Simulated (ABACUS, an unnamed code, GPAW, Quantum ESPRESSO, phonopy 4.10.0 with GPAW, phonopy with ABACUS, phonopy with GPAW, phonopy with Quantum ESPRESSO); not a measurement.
# K3Al (Pm-3m): modes at Γ in several programs, part 2 of 3

Wanted: relaxed cell and Γ modes of K3Al (Pm-3m), from more than one program.

Quantum ESPRESSO 7.5; DFT PBE, scalar-relativistic, plane waves, JTH PAW pseudopotentials (first level; the others are named where they enter).

So far, lowest optical zone-centre mode (cm⁻¹): step 5 (force constants by phonopy, Quantum ESPRESSO PBE (own cell)) 54.4.

The structure was built from a prototype and need not be the compound's stable phase.

## (8) From forces to phonons, GPAW PBE (own cell)

Level of this step: DFT PBE, scalar-relativistic, plane waves, GPAW PAW setups (phonopy 4.10.0 with GPAW).

Input file phonons.py:

```python
import numpy as np
import phonopy

ph = phonopy.load('phonopy_disp.yaml', produce_fc=False, is_nac=False)
f = np.load('forces.npy')
ph.forces = f - f.mean(axis=1, keepdims=True)
ph.produce_force_constants()
ph.symmetrize_force_constants()
ph.run_qpoints([[0, 0, 0]])
print('THz', np.round(ph.qpoints.frequencies[0], 3))
ph.set_irreps([0, 0, 0], degeneracy_tolerance=0.05)
ph.show_irreps()
```

On the command line:

```
> python phonons.py
```

Log:

```text
THz [0.    0.    0.    1.634 1.634 1.634 2.241 2.241 2.241 3.414 3.414 3.414]

-------------------------------
  Irreducible representations
-------------------------------
q-point: [0. 0. 0.]
Point group: m-3m
Point group at q-point: m-3m

Original rotation matrices:

     1         2         3         4         5         6
 --------  --------  --------  --------  --------  --------
  1  0  0  -1  0  0   0 -1  0   0  1  0  -1  0  0   1  0  0
  0  1  0   0 -1  0   1  0  0  -1  0  0   0 -1  0   0  1  0
  0  0  1   0  0 -1   0  0  1   0  0 -1   0  0  1   0  0 -1

     7         8         9        10        11        12
 --------  --------  --------  --------  --------  --------
  0  1  0   0 -1  0   1  0  0  -1  0  0   0 -1  0   0  1  0
 -1  0  0   1  0  0   0 -1  0   0  1  0  -1  0  0   1  0  0
  0  0  1   0  0 -1   0  0 -1   0  0  1   0  0 -1   0  0  1

    13        14        15        16        17        18
 --------  --------  --------  --------  --------  --------
 -1  0  0   1  0  0   0  1  0   0 -1  0   0  0  1   0  0 -1
  0  1  0   0 -1  0   1  0  0  -1  0  0   1  0  0  -1  0  0
  0  0 -1   0  0  1   0  0 -1   0  0  1   0  1  0   0 -1  0

    19        20        21        22        23        24
 --------  --------  --------  --------  --------  --------
  0  0  1   0  0 -1   0  0  1   0  0 -1   0  0  1   0  0 -1
  0 -1  0   0  1  0  -1  0  0   1  0  0   0  1  0   0 -1  0
  1  0  0  -1  0  0   0 -1  0   0  1  0  -1  0  0   1  0  0

    25        26        27        28        29        30
 --------  --------  --------  --------  --------  --------
  0  0 -1   0  0  1   0  0 -1   0  0  1   0  0 -1   0  0  1
  1  0  0  -1  0  0   0 -1  0   0  1  0  -1  0  0   1  0  0
  0 -1  0   0  1  0  -1  0  0   1  0  0   0  1  0   0 -1  0

    31        32        33        34        35        36
 --------  --------  --------  --------  --------  --------
  0  0 -1   0  0  1   0  1  0   0 -1  0   1  0  0  -1  0  0
[...]
37        38        39        40        41        42
 --------  --------  --------  --------  --------  --------
[...]
43        44        45        46        47        48
 --------  --------  --------  --------  --------  --------
[...]
Transformation matrix:

 1.000  0.000  0.000
 0.000  1.000  0.000
 0.000  0.000  1.000

Rotation matrices after transformation matrix:

     E         i        C4        S4       C4^2       sgh
 --------  --------  --------  --------  --------  --------
[...]
C4        S4       C4^2       sgh       C2        sgd
 --------  --------  --------  --------  --------  --------
[...]
C4^2       sgh       C2        sgd       C3        S6
 --------  --------  --------  --------  --------  --------
[...]
C2        sgd       C3        S6        C4        S4
 --------  --------  --------  --------  --------  --------
[...]
C3        S6        C2        sgd       C3        S6
 --------  --------  --------  --------  --------  --------
[...]
C4        S4        C3        S6        C4        S4
 --------  --------  --------  --------  --------  --------
[...]
0  1  0   0 -1  0   0  0  1   0  0 -1   0  0  1   0  0 -1
  1  0  0  -1  0  0   1  0  0  -1  0  0   0 -1  0   0  1  0

    C3        S6        C2        sgd       C3        S6
 --------  --------  --------  --------  --------  --------
  0 -1  0   0  1  0  -1  0  0   1  0  0   0 -1  0   0  1  0
  0  0  1   0  0 -1   0  0  1   0  0 -1   0  0 -1   0  0  1
 -1  0  0   1  0  0   0  1  0   0 -1  0   1  0  0  -1  0  0

    C2        sgd       C3        S6        C4        S4
 --------  --------  --------  --------  --------  --------
 -1  0  0   1  0  0   0  1  0   0 -1  0   1  0  0  -1  0  0
  0  0 -1   0  0  1   0  0 -1   0  0  1   0  0 -1   0  0  1
  0 -1  0   0  1  0  -1  0  0   1  0  0   0  1  0   0 -1  0

Character table:

  1 (  -0.000): T1u
    ( 3,   0.0) ( 3, 180.0) ( 1,   0.0) ( 1, 180.0) ( 1, 180.0) ( 1,   0.0)
    ( 1,   0.0) ( 1, 180.0) ( 1, 180.0) ( 1,   0.0) ( 1, 180.0) ( 1,   0.0)
    ( 1, 180.0) ( 1,   0.0) ( 1, 180.0) ( 1,   0.0) ( 0,   0.0) ( 0,   0.0)
    ( 1, 180.0) ( 1,   0.0) ( 0,   0.0) ( 0,   0.0) ( 1,   0.0) ( 1, 180.0)
    ( 0,   0.0) ( 0,   0.0) ( 1, 180.0) ( 1,   0.0) ( 0,   0.0) ( 0,   0.0)
    ( 1,   0.0) ( 1, 180.0) ( 0,   0.0) ( 0,   0.0) ( 1,   0.0) ( 1, 180.0)
    ( 0,   0.0) ( 0,   0.0) ( 1, 180.0) ( 1,   0.0) ( 0,   0.0) ( 0,   0.0)
    ( 1, 180.0) ( 1,   0.0) ( 0,   0.0) ( 0,   0.0) ( 1,   0.0) ( 1, 180.0)

  4 (   1.634): T2u
    ( 3,   0.0) ( 3, 180.0) ( 1, 180.0) ( 1,   0.0) ( 1, 180.0) ( 1,   0.0)
    ( 1, 180.0) ( 1,   0.0) ( 1, 180.0) ( 1,   0.0) ( 1,   0.0) ( 1, 180.0)
    ( 1, 180.0) ( 1,   0.0) ( 1,   0.0) ( 1, 180.0) ( 0,   0.0) ( 0,   0.0)
    ( 1,   0.0) ( 1, 180.0) ( 0,   0.0) ( 0,   0.0) ( 1, 180.0) ( 1,   0.0)
    ( 0,   0.0) ( 0,   0.0) ( 1,   0.0) ( 1, 180.0) ( 0,   0.0) ( 0,   0.0)
    ( 1, 180.0) ( 1,   0.0) ( 0,   0.0) ( 0,   0.0) ( 1, 180.0) ( 1,   0.0)
    ( 0,   0.0) ( 0,   0.0) ( 1,   0.0) ( 1, 180.0) ( 0,   0.0) ( 0,   0.0)
    ( 1,   0.0) ( 1, 180.0) ( 0,   0.0) ( 0,   0.0) ( 1, 180.0) ( 1,   0.0)

  7 (   2.241): T1u
[...]
10 (   3.414): T1u
    ( 3,   0.0) ( 3, 180.0) ( 1,   0.0) ( 1, 180.0) ( 1, 180.0) ( 1,   0.0)
    ( 1,   0.0) ( 1, 180.0) ( 1, 180.0) ( 1,   0.0) ( 1, 180.0) ( 1,   0.0)
    ( 1, 180.0) ( 1,   0.0) ( 1, 180.0) ( 1,   0.0) ( 0,   0.0) ( 0,   0.0)
    ( 1, 180.0) ( 1,   0.0) ( 0,   0.0) ( 0,   0.0) ( 1,   0.0) ( 1, 180.0)
    ( 0,   0.0) ( 0,   0.0) ( 1, 180.0) ( 1,   0.0) ( 0,   0.0) ( 0,   0.0)
    ( 1,   0.0) ( 1, 180.0) ( 0,   0.0) ( 0,   0.0) ( 1,   0.0) ( 1, 180.0)
    ( 0,   0.0) ( 0,   0.0) ( 1, 180.0) ( 1,   0.0) ( 0,   0.0) ( 0,   0.0)
    ( 1, 180.0) ( 1,   0.0) ( 0,   0.0) ( 0,   0.0) ( 1,   0.0) ( 1, 180.0)
```

Numbers from this step:

- highest optical zone-centre mode (no LO-TO term): 113.9 cm⁻¹
- lowest optical zone-centre mode: 54.49 cm⁻¹

No LO-TO term; unit eigenvectors of the mass-weighted matrix. Modes at Γ, with each element's share of the kinetic energy:

| mode | frequency (cm⁻¹) | symmetry | Al % | K % |
| --- | --- | --- | --- | --- |
| 1 | 0.0 | T1u | 19 | 81 |
| 2 | 0.0 | T1u | 19 | 81 |
| 3 | 0.0 | T1u | 19 | 81 |
| 4 | 54.5 | T2u | 0 | 100 |
| 5 | 54.5 | T2u | 0 | 100 |
| 6 | 54.5 | T2u | 0 | 100 |
| 7 | 74.7 | T1u | 81 | 19 |
| 8 | 74.7 | T1u | 81 | 19 |
| 9 | 74.7 | T1u | 81 | 19 |
| 10 | 113.9 | T1u | 1 | 99 |
| 11 | 113.9 | T1u | 1 | 99 |
| 12 | 113.9 | T1u | 1 | 99 |

The highest optical mode goes from 113.8 cm⁻¹ in the first level to 113.9 cm⁻¹, in a cell 0.3 % smaller.

## (9) Side by side: Quantum ESPRESSO PBE JTH PAW 40 (own cell) and GPAW PBE 600 (own cell)

Modes are matched by rank at each shared wavevector, so modes of unlike symmetry can be paired where their order differs.

Numbers from this step:

- root-mean-square difference: 0.08 cm⁻¹
- largest difference: 0.1 cm⁻¹

Mode numbers are those of the first run; the acoustic modes at Γ are left out. Frequencies side by side, by row:

| q (reciprocal lattice) | mode | Quantum ESPRESSO PBE JTH PAW 40 (own cell) (cm⁻¹) | GPAW PBE 600 (own cell) (cm⁻¹) |
| --- | --- | --- | --- |
| 0 0 0 | 4 | 54.41 | 54.49 |
| 0 0 0 | 5 | 54.41 | 54.49 |
| 0 0 0 | 6 | 54.41 | 54.49 |
| 0 0 0 | 7 | 74.68 | 74.74 |
| 0 0 0 | 8 | 74.68 | 74.74 |
| 0 0 0 | 9 | 74.68 | 74.74 |
| 0 0 0 | 10 | 113.8 | 113.9 |
| 0 0 0 | 11 | 113.8 | 113.9 |
| 0 0 0 | 12 | 113.8 | 113.9 |

The largest difference on the solved modes is 0.10 cm⁻¹, 0.088 % of the first level's highest frequency.

## (10) Relaxing the cell, ABACUS PBE

A level has its own equilibrium cell, which is sought here; levels that aren't relaxed below take the first one's cell. Plane waves with PseudoDojo NC potentials: the basis doesn't move with the atoms and converges with the cutoff.

This step: DFT PBE, scalar-relativistic, plane waves, PseudoDojo norm-conserving pseudopotentials (ABACUS 3.10.1).

Input file relax.py:

```python
import os
import numpy as np
from ase.io import read, write
import re
import subprocess
from ase.calculators.calculator import Calculator, all_changes
from ase.data import atomic_masses, atomic_numbers
from ase.units import Bohr, GPa
from ase.constraints import FixSymmetry
from ase.optimize import BFGS
from ase.filters import FrechetCellFilter

INPUT = """INPUT_PARAMETERS
calculation scf
basis_type pw
dft_functional pbe
ecutwfc 77.0
pseudo_dir ../pseudo
smearing_method fd
smearing_sigma 0.00735
scf_thr 1e-10
scf_nmax 200
mixing_type broyden
mixing_beta 0.5
symmetry 1
cal_force 1
cal_stress 1
"""
KPT = "K_POINTS\n0\nGamma\n8 8 8 0 0 0\n"


class Abacus(Calculator):
    implemented_properties = ['energy', 'free_energy', 'forces', 'stress']

    def calculate(self, atoms=None, properties=None, system_changes=all_changes):
        super().calculate(atoms, properties, system_changes)
        a, d = self.atoms, self.directory
        elements = list(dict.fromkeys(a.symbols))
        stru = 'ATOMIC_SPECIES\n' + ''.join(f'{e} {atomic_masses[atomic_numbers[e]]:.4f} {e}.upf\n' for e in elements)
        stru += f'\nLATTICE_CONSTANT\n{1 / Bohr:.10f}\n\nLATTICE_VECTORS\n' + ''.join('%.10f %.10f %.10f\n' % tuple(v) for v in a.cell)
        stru += '\nATOMIC_POSITIONS\nDirect\n'
        for e in elements:
            x = a.get_scaled_positions(wrap=False)[a.symbols == e]
            stru += f'\n{e}\n0.0\n{len(x)}\n' + ''.join('%.10f %.10f %.10f 1 1 1\n' % tuple(v) for v in x)
        os.makedirs(d, exist_ok=True)
        for name, text in (('INPUT', INPUT), ('KPT', KPT), ('STRU', stru)):
            open(f'{d}/{name}', 'w').write(text)
        subprocess.run('abacus > abacus.out', shell=True, cwd=d, check=True)
        log = open(f'{d}/OUT.ABACUS/running_scf.log').read()
        if 'convergence has not been achieved' in log:
            raise RuntimeError('SCF not converged')
        rows = lambda head, n, k: np.array([l.split()[-3:] for l in log.split(head)[-1].split('\n') if len(l.split()) == k and re.search(r'\d\.\d', l)][:n], float)
        self.results['energy'] = self.results['free_energy'] = float(re.findall(r'!FINAL_ETOT_IS\s+(\S+)', log)[-1])
        self.results['forces'] = rows('TOTAL-FORCE (eV/Angstrom)', len(a), 4)
        if 'TOTAL-STRESS' in log:
            self.results['stress'] = -rows('TOTAL-STRESS (KBAR)', 3, 3).flat[[0, 4, 8, 5, 2, 1]] * 0.1 * GPa


def calculator(label):
    return Abacus(directory=label)

atoms = read('POSCAR')
atoms.set_constraint(FixSymmetry(atoms, symprec=1e-3))
atoms.calc = calculator('relax')
opt = BFGS(FrechetCellFilter(atoms), trajectory='relax.traj')
if not opt.run(fmax=0.002, steps=80):
    raise RuntimeError('relaxation not converged')
print('cell', atoms.cell.cellpar().round(4), 'volume per atom', round(atoms.get_volume() / len(atoms), 4))
```

Input file POSCAR:

```
Al K 
 1.0000000000000000
     5.7699340000000028    0.0000000000000000    0.0000000000000000
     0.0000000000000000    5.7699340000000028    0.0000000000000000
     0.0000000000000000    0.0000000000000000    5.7699340000000028
 Al  K  
   1   3
Direct
  0.0000000000000000  0.0000000000000000  0.0000000000000000
  0.0000000000000000  0.5000000000000000  0.5000000000000000
  0.5000000000000000  0.0000000000000000  0.5000000000000000
  0.5000000000000000  0.5000000000000000  0.0000000000000000
```

On the command line:

```
> OMP_NUM_THREADS=2 python relax.py
```

Log:

```text
Info: Local MPI proc number: 1,OpenMP thread number: 2,Total thread number: 2,Local thread limit: 48
Info: Local MPI proc number: 1,OpenMP thread number: 2,Total thread number: 2,Local thread limit: 48
      [clock times left out]
Step          Energy          fmax
BFGS:    0    -2515.367984        0.002070
BFGS:    1    -2515.367984        0.001877
cell [ 5.7699  5.7699  5.7699 90.     90.     90.    ] volume per atom 48.0223
```

No atom moved by 0.005 Å in the relaxation.

Numbers from this step:

| Quantity | Value |
| --- | --- |
| volume per atom | 48.02 Å³ |

Its volume is that of the first level within 0.05 %. The cutoff is raised for this step, since the stress converges more slowly than the forces and a low one would shrink the cell.

[end of part 2 of 3]

[Host names and launcher messages were left out of these logs when they were recorded.]

[Logs are printed without paths, hosts, clocks, repeated set-up lines and the standing remarks that a program may print on its own settings, such as how far it seeks lower states.]

[Hosts, paths, dates, database ids (printed as entryN), source tags and the programs' standing remarks are cut or masked in the printed files.]
